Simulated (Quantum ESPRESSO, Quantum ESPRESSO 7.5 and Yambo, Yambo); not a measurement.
## Quasiparticle gap of PtSeS (1T monolayer (Janus)) in Yambo

Aim: the G0W0 gap of PtSeS (1T monolayer (Janus)) on PBE, step by step.

Method: PBE and many-body steps on it, plane waves, in Quantum ESPRESSO 7.5 and Yambo 5.3.0.

Report form: the programs' logs are mostly left out.

**1. The starting structure**

The cell holds 3 atoms: 1 Pt, 1 S and 1 Se. Its edges and angles: a = 3.660 Å, b = 3.660 Å, c = 15.000 Å, α = 90.0°, β = 90.0°, γ = 120.0°. Vacuum lies along c.

The structure was relaxed with PBE. The runs that relaxed it are not among those shown. Spin-orbit coupling is left out unless a step names it.

**2. Ground state**

This step: Quantum ESPRESSO 7.5; DFT, PBE, plane waves, norm-conserving pseudopotentials.

The ground-state density comes first.

Contents of pw.in:

```
&control
  calculation = 'scf'
  prefix = 'x'
  outdir = 'o'
  pseudo_dir = 'pseudo'
/
&system
  ibrav = 0
  nat = 3
  ntyp = 3
  ecutwfc = 104.0
  nbnd = 29
  force_symmorphic = .true.
/
&electrons
  conv_thr = 1e-10
  electron_maxstep = 80
  mixing_beta = 0.5
/
ATOMIC_SPECIES
  Pt 195.08 Pt.upf
  S 32.06 S.upf
  Se 78.971 Se.upf
CELL_PARAMETERS angstrom
  3.6599957729 0.0000000003 0.0000000000
  -1.8299978867 3.1696493169 0.0000000000
  0.0000000000 0.0000000000 15.0000000000
ATOMIC_POSITIONS crystal
  Pt 0.0000000000 0.0000000000 0.5029060176
  S 0.3333333333 0.6666666667 0.5831882860
  Se 0.6666666667 0.3333333333 0.4139056965
K_POINTS automatic
  9 9 1 0 0 0
```

The run is started by

```sh
> OMP_NUM_THREADS=1 mpirun -n 4 pw.x -nk 4 -in pw.in > pw.out
```

The job ended after 45 s (4 MPI ranks of Arm Neoverse V1, shared host; peak memory 0.85 GiB).

This step gave:

- total energy: -13059.6148 eV
- gap: 1.505 eV
- k of the valence top: 0.1111, 0.1111, 0
- k of the conduction bottom: 0, 0.2222, 0
- least direct gap: 1.597 eV

The gap is indirect, with the least direct gap 0.09 eV higher.

**3. Bands along the symmetry lines**

Levels along a band path, at the cheap level, show where the edges lie and whether the meshes to come will hold them.

Contents of pw.in:

```
&control
  calculation = 'bands'
  prefix = 'x'
  outdir = 'o'
  pseudo_dir = 'pseudo'
/
&system
  ibrav = 0
  nat = 3
  ntyp = 3
  ecutwfc = 104.0
  nbnd = 30
  force_symmorphic = .true.
/
&electrons
  conv_thr = 1e-9
  electron_maxstep = 80
  diago_full_acc = .true.
  diago_thr_init = 5e-6
/
ATOMIC_SPECIES
  Pt 195.08 Pt.upf
  S 32.06 S.upf
  Se 78.971 Se.upf
CELL_PARAMETERS angstrom
  3.6599957729 0.0000000003 0.0000000000
  -1.8299978867 3.1696493169 0.0000000000
  0.0000000000 0.0000000000 15.0000000000
ATOMIC_POSITIONS crystal
  Pt 0.0000000000 0.0000000000 0.5029060176
  S 0.3333333333 0.6666666667 0.5831882860
  Se 0.6666666667 0.3333333333 0.4139056965
K_POINTS crystal
  25
  0.00000000 0.00000000 0.00000000 1
  0.06250000 0.00000000 0.00000000 1
  0.12500000 0.00000000 0.00000000 1
  0.18750000 0.00000000 0.00000000 1
  0.25000000 0.00000000 0.00000000 1
  0.31250000 0.00000000 0.00000000 1
  0.37500000 0.00000000 0.00000000 1
  0.43750000 0.00000000 0.00000000 1
  0.50000000 0.00000000 0.00000000 1
  0.47916667 0.04166667 0.00000000 1
  0.45833333 0.08333333 0.00000000 1
  0.43750000 0.12500000 0.00000000 1
  0.41666666 0.16666666 0.00000000 1
  0.39583333 0.20833333 0.00000000 1
  0.37500000 0.25000000 0.00000000 1
  0.35416666 0.29166666 0.00000000 1
  0.33333333 0.33333333 0.00000000 1
  0.29166666 0.29166666 0.00000000 1
  0.25000000 0.25000000 0.00000000 1
  0.20833333 0.20833333 0.00000000 1
  0.16666666 0.16666666 0.00000000 1
  0.12500000 0.12500000 0.00000000 1
  0.08333333 0.08333333 0.00000000 1
  0.04166667 0.04166667 0.00000000 1
  0.00000000 0.00000000 0.00000000 1
```

It took 26 s on 4 MPI ranks; peak memory 0.65 GiB.

Numbers from this step:

* gap: 1.502 eV
* k of the valence top: 0.125, 0.125, 0
* k of the conduction bottom: 0.25, 0, 0
* least direct gap: 1.672 eV

The gap is 1.502 eV, −0.003 eV from the run before at this level.

The electronic bands at the labelled points (eV, zero at the top of the highest filled band):

```csv
point,band 21,band 22,band 23,band 24,band 25,band 26,band 27,band 28
Γ,-1.16,-0.57,-0.18,-0.18,3.02,3.02,4.64,5.54
halfway,-2.14,-0.60,-0.43,-0.17,1.50,2.60,5.71,5.97
M,-2.26,-1.91,-1.88,-1.34,2.50,2.77,5.01,6.43
halfway,-2.42,-2.15,-1.26,-0.83,2.00,2.39,5.74,7.51
K,-2.63,-2.12,-1.02,-0.76,1.66,2.14,6.35,8.38
halfway,-2.18,-0.88,-0.67,-0.02,1.83,1.94,6.13,6.55
Γ,-1.16,-0.57,-0.18,-0.18,3.02,3.02,4.64,5.54
```

**4. Empty states on the mesh, 6×6×1 mesh, 73 bands**

The sums over transitions need many empty states on a uniform mesh; this step solves for them.

Contents of pw.in:

```
&control
  calculation = 'nscf'
  prefix = 'x'
  outdir = 'o'
  pseudo_dir = 'pseudo'
/
&system
  ibrav = 0
  nat = 3
  ntyp = 3
  ecutwfc = 104.0
  nbnd = 73
  force_symmorphic = .true.
/
&electrons
  conv_thr = 1e-9
  electron_maxstep = 80
  diago_full_acc = .true.
  diago_thr_init = 5e-6
/
ATOMIC_SPECIES
  Pt 195.08 Pt.upf
  S 32.06 S.upf
  Se 78.971 Se.upf
CELL_PARAMETERS angstrom
  3.6599957729 0.0000000003 0.0000000000
  -1.8299978867 3.1696493169 0.0000000000
  0.0000000000 0.0000000000 15.0000000000
ATOMIC_POSITIONS crystal
  Pt 0.0000000000 0.0000000000 0.5029060176
  S 0.3333333333 0.6666666667 0.5831882860
  Se 0.6666666667 0.3333333333 0.4139056965
K_POINTS automatic
  6 6 1 0 0 0
```

It took 29 s on 4 MPI ranks; peak memory 0.97 GiB.

This step gave:

```yaml
gap: 1.684 eV
k_of_the_valence_top: 0.1667, 0.1667, 0
k_of_the_conduction_bottom: 0.3333, 0.3333, 0
least_direct_gap: 1.805 eV
k_points_computed: 7
lowest_point_of_the_top_converged_band_above_the_valence_top: 24.02 eV
```

On this mesh the gap is 1.684 eV. The earlier step found 1.505 eV, so this mesh misses an edge.

**5. Conversion and set-up**

This step: Yambo 5.3.0; conversion and set-up on PBE, plane waves, norm-conserving pseudopotentials.

The states are converted to the many-body program's format and the q mesh is built.

The run is started by

```sh
> (cd o/x.save; p2y > p2y.log; mv SAVE ../..); yambo > setup.log
```

**6. Screening and self-energy, 6×6×1 mesh, 73 bands, screening to 74.8 eV**

Now the one-shot GW correction: screening in the RPA, then the self-energy of the levels asked for.

This step: G0W0 on PBE, plane waves, norm-conserving pseudopotentials.

Contents of gw1.in:

```
HF_and_locXC
gw0
dyson
ppa
em1d
rim_cut
rim_w
RandQpts= 3000000
RandGvec= 100 RL
CUTGeo= "slab z"
RandGvecW= 9 RL
EXXRLvcs= 104 Ry
VXCRLvcs= 416 Ry
Chimod= "HARTREE"
% BndsRnXp
 1 | 73 |
%
NGsBlkXp= 5.5 Ry
% LongDrXp
 1 | 1 | 0 |
%
% GbndRnge
 1 | 73 |
%
DysSolver= "n"
ExtendOut
PPAPntXp= 27.21138 eV
% QPkrange
 1 | 7 | 15 | 29 |
%
```

The run is started by

```sh
> OMP_NUM_THREADS=1 mpirun -n 4 yambo -F gw1.in -J gw1 -C gw1 > gw1.log
```

This step gave:

| Item | Value |
| --- | --- |
| G0W0 gap on the mesh | 2.873 eV |
| starting gap on the mesh | 1.684 eV |
| k of the valence top | 0, 0.1667, 0 |
| k of the conduction bottom | 0.3333, 0.3333, 0 |
| least direct G0W0 gap on the computed points | 2.968 eV |
| Z at the valence top | 0.7375 |
| Z at the conduction bottom | 0.7421 |

The gap on the mesh goes from 1.68 eV to 2.87 eV, a correction of +1.19 eV. The start differs from the 1.50 eV found before because the two sample other k points.

Limits: finite bands, cutoff and mesh; no spin polarisation; d states lean on the start; no spin-orbit coupling. v1 is the top filled band, c1 the lowest empty one. The levels before and after the correction (eV, zero at the valence-band top of each column):

```csv
,conduction bottom,valence top
Kohn-Sham,1.68,0.00
G0W0,2.87,0.00
```

```csv
,level,energy (eV)
Kohn-Sham,(0 0.167 0) v3,-0.387
Kohn-Sham,(0 0.167 0) v2,-0.169
Kohn-Sham,(0 0.167 0) v1,-0.005
Kohn-Sham,(0 0.167 0) c1,1.800
Kohn-Sham,(0 0.167 0) c2,2.716
Kohn-Sham,(0 0.167 0) c3,5.296
Kohn-Sham,(0.333 0.333 0) v3,-2.103
Kohn-Sham,(0.333 0.333 0) v2,-0.996
Kohn-Sham,(0.333 0.333 0) v1,-0.735
Kohn-Sham,(0.333 0.333 0) c1,1.684
Kohn-Sham,(0.333 0.333 0) c2,2.156
Kohn-Sham,(0.333 0.333 0) c3,6.373
G0W0,(0 0.167 0) v3,-0.473
G0W0,(0 0.167 0) v2,-0.134
G0W0,(0 0.167 0) v1,0.000
G0W0,(0 0.167 0) c1,2.968
G0W0,(0 0.167 0) c2,4.029
G0W0,(0 0.167 0) c3,5.340
G0W0,(0.333 0.333 0) v3,-2.223
G0W0,(0.333 0.333 0) v2,-0.846
G0W0,(0.333 0.333 0) v1,-0.603
G0W0,(0.333 0.333 0) c1,2.873
G0W0,(0.333 0.333 0) c2,3.403
G0W0,(0.333 0.333 0) c3,7.791
```

**7. Where the time went**

Times are wall times on the hardware named with each run, good to a factor of about two.

```csv
step,time,memory (GiB)
ground state,45 s,0.85
bands along the symmetry lines,26 s,0.65
empty states on the mesh,29 s,0.97
```

**8. Results**

```
PBE gap                              : 1.50 eV, indirect
G0W0 gap on the mesh                 : 2.87 eV
G0W0 gap over the zone (rigid shift) : 2.69 eV
GW settings                          : 6×6×1 mesh, 73 bands, screening to 74.8 eV, Godby-Needs plasmon pole
known limits                         : not at the basis limit; no spin polarisation; d states lean on the start; no spin-orbit coupling
```

**Reading.** G0W0 moves the gap on the mesh from 1.68 eV to 2.87 eV (+1.19 eV), with Z of 0.74 and 0.74 at the edges. The mesh misses the band edges by 0.18 eV in all; a rigid shift gives 2.69 eV for the zone. The dearest step here is «screening and self-energy». Bands and cutoff are finite, so the gap is not at the basis limit. The miss can reach some tenths of an eV and take either sign; the mesh is an error of its own. A denser mesh or path gives a starting gap of 1.50 eV: the GW mesh misses a band edge, so its gaps are not the fundamental one. The runs have no spin polarisation. For a closed low-spin shell that is the natural state; where a d or f shell is open it is a constraint, and the gap is then not the crystal's own. With d states at the gap, one-shot GW leans hard on its start. The many-body steps are scalar-relativistic: spin-orbit coupling is not in them.

[Paths, hosts, dates, memory and timing lines, banners, echoed tables and standing remarks are left out of the program output.]

[Logs are printed without paths, hosts, clocks, repeated set-up lines and the standing remarks that a program may print on its own settings, such as how far it seeks lower states.]

[Runs of the session that timed out or met a known fault of the program may be left out.]

[Hosts, paths, dates, database ids (printed as entryN), source tags and the programs' standing remarks are cut or masked in the printed files.]
